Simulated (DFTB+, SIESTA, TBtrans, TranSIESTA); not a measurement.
# Green-function transport: azulenedithiolate between two C chains (relaxed at zero bias, lead layers held), part 3 of 5

A study of how the conductance of azulenedithiolate between two C chains (relaxed at zero bias, lead layers held) changes with the level of theory. The current runs along the third cell vector; the first and last atoms are layers of the leads.

SIESTA 5.4.2, TranSIESTA 5.4.2, TBtrans 5.4.2, DFTB+ 25.1 with libNEGF and DFTB+ 25.1; PBE, numerical atomic orbitals (DZP), PseudoDojo norm-conserving files converted to PSML; other levels are named step by step (the session's first sound run).

So far. Step 3 (The electrode): SIESTA lists orbital radii in bohr. The longest on the lead's atoms, 5.44 bohr, is 2.88 Å, so two such orbitals overlap up to 5.75 Å; the nearest atoms of layers two apart are 8.96 Å apart. The projectors of the pseudopotentials let the Hamiltonian reach a little farther than the overlap. Step 4 (Self-consistent junction, 0 V, case PBE, DZP): The open region is not held to a fixed charge; it ends 0.024 electron under neutrality, which is small.

## (5) Transmission at zero bias, case PBE, DZP

This step: PBE, numerical atomic orbitals (DZP), PseudoDojo norm-conserving files converted to PSML; open system by non-equilibrium Green functions (TBtrans 5.4.2).

With the Hamiltonian fixed, the transmission follows on an energy grid along the real axis; no further self-consistency is needed.

Input file TBT.fdf:

```
TS.Voltage 0 eV
%block TBT.k
  1 0 0 0.0
  0 1 0 0.0
  0 0 1 0.0
%endblock TBT.k
%block TBT.Contour.line
  from -2.0125 eV to 2.0125 eV
  delta 0.025 eV
  method mid-rule
%endblock TBT.Contour.line
TBT.T.Bulk true
TBT.DOS.Gf true
TBT.T.Eig 3
TBT.Elecs.Eta 0.0001 eV
TBT.DOS.A true
TBT.Current.Orb true
%include DEV.fdf
```

Command:

```bash
$ OMP_NUM_THREADS=1 mpirun -n 2 tbtrans TBT.fdf > dzp.tbt0.out
```

Log:

```text
[set-up: chosen lines alone; mixer, timer, moment and ruler lines and repeats of a warning are left out throughout]
                           *  WELCOME TO TBtrans  *
reinit: Reading from file TBT.fdf
reinit: System Label: DEV
tbt: Number of transport k-points = 1
tbt: Electronic temperature (reference)             =  300.0000 K
tbt: No applied bias
tbt:           >> Electrodes <<
tbt: >> Left
tbt:   Chemical shift                               =    0.000000 eV
tbt:   Electronic temperature                       =  300.000000 K
tbt:   Electrode self-energy imaginary Eta          =  0.1000E-03 eV
tbt: >> Right
tbt:   Chemical shift                               =    0.000000 eV
tbt:   Electronic temperature                       =  300.000000 K
tbt:   Electrode self-energy imaginary Eta          =  0.1000E-03 eV
ts:              >> TBtrans contour <<
 Left principal cell is perfect!
 Right principal cell is perfect!
Region (22): [A]-device
  [ 7 -- 28 ]
  [ 1 -- 6 ]
  [ 29 -- 34 ]
Region (4): [TRI] device region
tbt: [memory] sum of electrode and sparse: 2.882 MB
tbt: Estimated file size of DEV.TBT.nc: 24.731 MB
[...]
Currents (ensure entire Fermi function window):
Left -> Right, V [V] / I [A]:  0.00000     V /  0.00000     A
Left -> Right, V [V] / P [W]:  0.00000     V /  0.00000     W
```

Run time: 6.5 s. Hardware: 2 MPI ranks of Intel Xeon 6975P-C (Granite Rapids), shared host; peak memory 0.19 GiB.

Numbers from this step:

* transmission at the Fermi level: 0.1665
* open channels of the lead: 2.000
* conductance: 0.1670 G₀
* thermopower: 4.463 μV/K

One spin. The transmission by energy, zero at the Fermi level:

energy (eV), transmission and a bar:
```
   -2.000      0.884 ###########################
   -1.800      0.908 ###########################
   -1.600      0.932 ############################
   -1.500      0.938 ############################
   -1.400      0.933 ############################
   -1.200      0.873 ##########################
   -1.000      0.990 ##############################
   -0.875      0.491 ##############
   -0.800      0.457 #############
   -0.600      0.338 #########
   -0.400      0.251 ######
   -0.200      0.196 #####
    0.000      0.167 ####
    0.200      0.155 ###
    0.400      0.161 ####
    0.600      0.190 ####
    0.800      0.268 #######
    1.000      0.475 ##############
    1.200      0.916 ############################
    1.250      0.978 ##############################
    1.400      0.711 #####################
    1.600      0.307 ########
    1.800      0.220 #####
    1.950      0.671 ####################
    2.000      0.050
```

Mulliken DOS an atom, one spin over height of the atomic layer and energy from the Fermi level.

Values in states/eV, 22 rows by 12 columns, each cell a mean:
```
0.08 0.13 0.09 0.06 0.38 0.23 0.31 0.83 0.10 0.10 0.12 0.11
0.07 0.14 0.09 0.02 0.03 0.04 0.04 0.06 0.03 0.10 0.13 0.08
0.07 0.14 0.10 0.03 0.01 0.06 0.05 0.03 0.04 0.12 0.13 0.08
0.08 0.13 0.13 0.07 0.01 0.12 0.09 0.04 0.08 0.15 0.11 0.09
0.08 0.13 0.11 0.08 0.01 0.13 0.10 0.05 0.09 0.12 0.12 0.09
0.06 0.14 0.07 0.04 0.01 0.07 0.05 0.03 0.05 0.07 0.14 0.07
0.05 0.15 0.07 0.02 0.01 0.04 0.03 0.02 0.03 0.06 0.15 0.05
0.04 0.16 0.07 0.02 0.01 0.02 0.02 0.01 0.02 0.06 0.15 0.04
0.04 0.16 0.07 0.01 0.01 0.02 0.01 0.01 0.01 0.07 0.15 0.04
0.04 0.16 0.08 0.01 0.01 0.01 0.01 0.01 0.01 0.07 0.16 0.04
0.04 0.16 0.09 0.01 0.01 0.01 0.01 0.01 0.01 0.08 0.16 0.04
0.05 0.16 0.10 0.01 0.01 0.01 0.01 0.01 0.01 0.09 0.16 0.04
0.06 0.16 0.11 0.01 0.01 0.01 0.01 0.01 0.01 0.10 0.16 0.05
0.07 0.15 0.13 0.02 0.01 0.02 0.01 0.02 0.01 0.11 0.16 0.06
0.08 0.15 0.15 0.02 0.02 0.02 0.01 0.02 0.01 0.13 0.15 0.07
0.09 0.14 0.17 0.03 0.05 0.04 0.02 0.04 0.02 0.15 0.15 0.08
0.08 0.14 0.17 0.09 0.53 0.30 0.04 0.36 0.04 0.15 0.15 0.08
0.08 0.14 0.17 0.05 0.04 0.04 0.02 0.03 0.02 0.15 0.15 0.08
0.07 0.15 0.15 0.05 0.03 0.04 0.02 0.03 0.03 0.15 0.16 0.08
0.07 0.16 0.13 0.05 0.02 0.04 0.02 0.03 0.02 0.15 0.16 0.09
0.08 0.17 0.12 0.05 0.02 0.04 0.02 0.02 0.02 0.15 0.16 0.10
0.09 0.18 0.11 0.05 0.02 0.04 0.02 0.02 0.02 0.16 0.16 0.12
```
Columns: height of the atomic layer (Å) from 8.36 to 21.7 (not evenly spaced); rows upwards: energy from the Fermi level (eV) from -2 to 2.

One spin. The open channels of the lead stays at 2.00 for energy from -2 to 2 eV.

The density of states, device has structure finer than the step of the table below, so its rows give means over 0.1 eV, whole bins alone (the curve runs from -2 to 2 eV). Peaks (eV: height): -0.97: 17.0, 1.95: 11.5.

One spin; device region. The density of states, device by energy, zero at the Fermi level; means over each step:

energy (eV), density of states, device (states/eV) and a bar:
```
     -1.9        1.2 ##
     -1.8        1.2 ##
     -1.7        1.2 ##
     -1.6        1.2 ##
     -1.5        1.2 ##
     -1.4        1.3 ##
     -1.3        1.3 ##
     -1.2        1.3 ##
     -1.1        1.5 ###
     -1.0        8.2 ##############################
     -0.9        1.8 ####
     -0.8        1.2 ##
     -0.7        1.0 #
     -0.6        1.0 #
     -0.5        0.9 #
     -0.4        0.9 #
     -0.3        0.8 
     -0.2        0.8 
     -0.1        0.8 
      0.0        0.7 
      0.1        0.7 
      0.2        0.7 
      0.3        0.7 
      0.4        0.7 
      0.5        0.7 
      0.6        0.7 
      0.7        0.8 
      0.8        0.8 #
      0.9        1.0 #
      1.0        1.2 ##
      1.1        1.5 ###
      1.2        1.9 #####
      1.3        2.0 #####
      1.4        1.7 ####
      1.5        1.4 ###
      1.6        1.1 ##
      1.7        1.1 #
      1.8        1.3 ##
      1.9        4.8 ################
```

Eigenchannel transmission, channel 1 against energy, zero at the Fermi level:

```
energy (eV)  eigenchannel transmission, channel 1
     -2.000                                 0.884
     -1.900                                 0.895
     -1.800                                 0.908
     -1.700                                 0.921
     -1.600                                 0.932
     -1.500                                 0.938
     -1.400                                 0.933
     -1.300                                 0.911
     -1.200                                 0.873
     -1.100                                 0.833
     -1.000                                 0.990
     -0.900                                 0.490
     -0.800                                 0.457
     -0.700                                 0.396
     -0.600                                 0.338
     -0.500                                 0.290
     -0.400                                 0.251
     -0.300                                 0.220
     -0.200                                 0.196
     -0.100                                 0.179
      0.000                                 0.166
      0.100                                 0.159
      0.200                                 0.155
      0.300                                 0.155
      0.400                                 0.161
      0.500                                 0.172
      0.600                                 0.190
      0.700                                 0.220
      0.800                                 0.268
      0.900                                 0.346
      1.000                                 0.475
      1.100                                 0.678
      1.200                                 0.916
      1.300                                 0.955
      1.400                                 0.711
      1.500                                 0.459
      1.600                                 0.307
      1.700                                 0.231
      1.800                                 0.220
      1.900                                 0.410
      2.000                                0.0495
```

The conductance is 0.167 G0. At the Fermi level one eigenchannel carries it, with T = 0.17. The thermopower is positive, since T(E) falls through the Fermi level. By hand: With G0 = 2e²/h = 77.48 µS, G = 0.167 × 77.48 µS = 12.9 µS, a resistance of 77.3 kΩ. Mott's formula S = −(π²k²T/3e) d ln T/dE has the factor 7.33 µV/K × eV at 300 K; T(−0.05 eV) = 0.1721 and T(+0.05 eV) = 0.1620 give a slope of -0.606 per eV and S ≈ 4.44 µV/K, against 4.46 from the full integral. The shot noise follows from the channels: F = ΣT(1 − T)/ΣT = 0.139 / 0.166 = 0.83.

## (6) The junction at zero bias, case basis SZP

This step: PBE, numerical atomic orbitals (SZP), PseudoDojo norm-conserving files converted to PSML; open system by non-equilibrium Green functions (TranSIESTA 5.4.2).

Changed here: basis SZP. A smaller basis is cheaper as a rule and a larger one more complete; the conductance shows what that is worth. The electrode was run again at this level first.

Input file DEV.fdf:

```
SystemLabel DEV
NumberOfAtoms 34
NumberOfSpecies 3
%block ChemicalSpeciesLabel
  1 6 C
  2 16 S
  3 1 H
%endblock ChemicalSpeciesLabel
LatticeConstant 1.0 Ang
%block LatticeVectors
  14.413538 0.000000 0.000000
  0.000000 9.000000 0.000000
  0.000000 0.000000 30.104262
%endblock LatticeVectors
AtomicCoordinatesFormat Ang
%block AtomicCoordinatesAndAtomicSpecies
  7.206769 4.500000 0.640000 1
  7.206769 4.500000 1.920000 1
  7.206769 4.500000 3.200000 1
  7.206769 4.500000 4.480000 1
  7.206769 4.500000 5.760000 1
  7.206769 4.500000 7.040000 1
  7.018089 4.500012 8.360824 1
  6.801235 4.500078 9.627756 1
  5.503020 4.499954 10.673840 2
  5.921968 4.500110 12.370617 1
  3.711492 4.500134 12.867024 3
  8.143799 4.500108 12.794225 3
  4.762081 4.500135 13.214014 1
  7.104869 4.500127 13.171563 1
  5.197972 4.500159 14.552975 1
  6.695505 4.500154 14.541557 1
  8.632231 4.500171 15.450452 3
  3.246657 4.500195 15.440264 3
  4.333214 4.500188 15.673916 1
  7.544055 4.500165 15.681772 1
  7.229364 4.500180 17.065656 1
  4.658996 4.500195 17.033274 1
  5.942053 4.500190 17.666260 1
  3.793700 4.500205 17.733151 3
  8.091126 4.500201 17.767158 3
  5.564059 4.500349 19.411855 2
  6.862784 4.500040 20.461197 1
  7.043824 4.500044 21.737599 1
  7.206769 4.500000 23.064262 1
  7.206769 4.500000 24.344262 1
  7.206769 4.500000 25.624262 1
  7.206769 4.500000 26.904262 1
  7.206769 4.500000 28.184262 1
  7.206769 4.500000 29.464262 1
%endblock AtomicCoordinatesAndAtomicSpecies
XC.Functional GGA
XC.Authors PBE
PAO.BasisSize SZP
PAO.EnergyShift 0.01 Ry
PAO.SplitNorm 0.15
Mesh.Cutoff 250 Ry
ElectronicTemperature 300 K
Spin non-polarized
MaxSCFIterations 200
SCF.MustConverge true
SCF.DM.Tolerance 0.002
SCF.H.Tolerance 0.03 eV
TS.SCF.DM.Tolerance 0.0001
TS.SCF.H.Tolerance 2.205e-04 Ry
SCF.Mixer.Method Pulay
SCF.Mixer.Weight 0.1
SCF.Mixer.History 10
WriteMullikenPop 1
%block kgrid.MonkhorstPack
  1 0 0 0.0
  0 1 0 0.0
  0 0 5 0.0
%endblock kgrid.MonkhorstPack
%block TS.Elecs
  Left
  Right
%endblock TS.Elecs
%block TS.Elec.Left
  HS ELEC.TSHS
  chemical-potential Left
  semi-inf-direction -A3
  electrode-position 1
  bulk true
  Eta 0.0001 eV
  Out-of-core true
  tbt.Out-of-core false
%endblock TS.Elec.Left
%block TS.Elec.Right
  HS ELEC.TSHS
  chemical-potential Right
  semi-inf-direction +A3
  electrode-position end -1
  bulk true
  Eta 0.0001 eV
  Out-of-core true
  tbt.Out-of-core false
%endblock TS.Elec.Right
%block TS.ChemPots
  Left
  Right
%endblock TS.ChemPots
%block TS.ChemPot.Left
  mu V/2
  contour.eq
    begin
      C-Left
      T-Left
    end
%endblock TS.ChemPot.Left
%block TS.Contour.C-Left
  part circle
  from -40.0 eV + V/2 to -10 kT + V/2
  points 25
  method g-legendre
%endblock TS.Contour.C-Left
%block TS.Contour.T-Left
  part tail
  from prev to inf
  points 10
  method g-fermi
%endblock TS.Contour.T-Left
%block TS.ChemPot.Right
  mu -V/2
  contour.eq
    begin
      C-Right
      T-Right
    end
%endblock TS.ChemPot.Right
%block TS.Contour.C-Right
  part circle
  from -40.0 eV - V/2 to -10 kT - V/2
  points 25
  method g-legendre
%endblock TS.Contour.C-Right
%block TS.Contour.T-Right
  part tail
  from prev to inf
  points 10
  method g-fermi
%endblock TS.Contour.T-Right
TS.Elecs.Neglect.Principal true
TS.Contours.Eq.Pole 2.5 eV
%block TS.Contours.nEq
  neq
%endblock TS.Contours.nEq
%block TS.Contour.nEq.neq
  part line
  from -|V|/2 - 5 kT to |V|/2 + 5 kT
  delta 0.02 eV
  method mid-rule
%endblock TS.Contour.nEq.neq
SaveElectrostaticPotential true
DM.UseSaveDM true
SolutionMethod transiesta
TS.Voltage 0 eV
TS.SCF.dQ.Converge false
TS.Contours.nEq.Eta 0.005 eV
```

Command:

```bash
$ OMP_NUM_THREADS=1 mpirun -n 2 siesta DEV.fdf > szp.scf0.out
```

Log:

```text
[...]
initatomlists: Number of atoms, orbitals, and projectors:     34   276   274
siesta: k-grid: Number of k-points = 3
ts: Voltage                                         =    0.0000 Volts
Attempting to read DM, EDM from TSDE file... Failed...
Attempting to read DM from file... Failed...
InitMesh: MESH = 144 x 90 x 288 = 3732480
[...]
iscf     Eharris(eV)        E_KS(eV)     FreeEng(eV)     dDmax    Ef(eV) dHmax(eV)
[...]
ts-scf:    8    -6041.713230    -6041.704899    -6041.704899  0.000366 -6.704982  0.004971
[...]
ts-q:    72.732    23.002     1.075    23.003     1.084 -0.568E-02
ts-scf:   11    -6041.706535    -6041.700697    -6041.700697  0.000037 -6.704982  0.000855
[...]
SCF Convergence by DM+H criterion
max |DM_out - DM_in|         :     0.0000374872
max |H_out - H_in|      (eV) :     0.0008548439
     Q(TS) - Q(dev)          :    -0.0056763793
SCF cycle converged after 11 iterations
Total charge                  [Q]  :    121.99432
Excess charge                [dQ]  : -5.67638E-03
siesta:         Total =   -4891.807190
siesta:         Fermi =      -6.704982
dhscf: Vacuum level (max, mean) =    0.156846   -0.468412 eV
Job completed
```

It took 45 s on 2 MPI ranks; peak memory 0.88 GiB.

Numbers from this step:

| Quantity | Value |
| --- | --- |
| orbitals | 276 |
| excess charge of the open region | -0.00568 e |

The open region is not held to a fixed charge; it ends 0.0057 electron under neutrality, which is small. The largest force on an atom between the electrode layers and over 3 Å from them is 2.3 eV/Å.

## (7) T(E) at 0 V, case basis SZP

This step: PBE, numerical atomic orbitals (SZP), PseudoDojo norm-conserving files converted to PSML; open system by non-equilibrium Green functions (TBtrans 5.4.2).

TBT.fdf is that of step 5.

Command:

```bash
$ OMP_NUM_THREADS=1 mpirun -n 2 tbtrans TBT.fdf > szp.tbt0.out
```

Log:

```text
[set-up: chosen lines alone; mixer, timer, moment and ruler lines and repeats of a warning are left out throughout]
                           *  WELCOME TO TBtrans  *
reinit: Reading from file TBT.fdf
reinit: System Label: DEV
tbt: Number of transport k-points = 1
tbt: Electronic temperature (reference)             =  300.0000 K
tbt: No applied bias
tbt:           >> Electrodes <<
tbt: >> Left
tbt:   Chemical shift                               =    0.000000 eV
tbt:   Electronic temperature                       =  300.000000 K
[...]
tbt: >> Right
tbt:   Chemical shift                               =    0.000000 eV
tbt:   Electronic temperature                       =  300.000000 K
tbt:   Electrode self-energy imaginary Eta          =  0.1000E-03 eV
ts:              >> TBtrans contour <<
 Left principal cell is perfect!
 Right principal cell is perfect!
Region (22): [A]-device
  [ 7 -- 28 ]
  [ 1 -- 6 ]
  [ 29 -- 34 ]
Region (4): [TRI] device region
tbt: [memory] sum of electrode and sparse: 1.502 MB
tbt: Estimated file size of DEV.TBT.nc: 13.136 MB
[...]
Currents (ensure entire Fermi function window):
Left -> Right, V [V] / I [A]:  0.00000     V /  0.00000     A
Left -> Right, V [V] / P [W]:  0.00000     V /  0.00000     W
```

Wall time 3 s (2 MPI ranks); peak memory 0.2 GiB.

One spin. Table of transmission by energy, zero at the Fermi level:

energy (eV), transmission and a bar:
```
   -2.000      0.893 ###########################
   -1.900      0.901 ###########################
   -1.800      0.909 ############################
   -1.700      0.917 ############################
   -1.600      0.925 ############################
   -1.500      0.931 ############################
   -1.400      0.935 #############################
   -1.300      0.932 ############################
   -1.200      0.918 ############################
   -1.100      0.891 ###########################
   -1.000      0.858 ##########################
   -0.900      0.924 ############################
   -0.800      0.564 ################
   -0.775      0.567 ################
   -0.700      0.533 ###############
   -0.600      0.466 #############
   -0.500      0.401 ###########
   -0.400      0.344 #########
   -0.300      0.297 #######
   -0.200      0.260 ######
   -0.100      0.232 #####
    0.000      0.210 ####
    0.100      0.195 ####
    0.200      0.185 ###
    0.300      0.181 ###
    0.400      0.182 ###
    0.500      0.189 ###
    0.600      0.203 ####
    0.700      0.228 #####
    0.800      0.268 ######
    0.900      0.333 ########
    1.000      0.438 ############
    1.100      0.606 #################
    1.200      0.836 #########################
    1.300      0.979 ##############################
    1.400      0.828 #########################
    1.500      0.554 ################
    1.600      0.360 #########
    1.700      0.255 ######
    1.800      0.216 ####
    1.900      0.301 #######
    1.950      0.651 ###################
    2.000      0.086
```

The conductance is 0.211 G0, 26 % over that of the case PBE, DZP. At the Fermi level one eigenchannel carries it, with T = 0.21. The thermopower is positive, since T(E) falls through the Fermi level.

(Continued in part 4 of 5.)

[Logs are printed without paths, hosts, clocks, repeated set-up lines and the standing remarks that a program may print on its own settings, such as how far it seeks lower states.]

[Hosts, paths, dates, database ids (printed as entryN), source tags and the programs' standing remarks are cut or masked in the printed files.]

[The hand estimate by Mott's formula is printed only where it lies within 25 % of the full integral.]
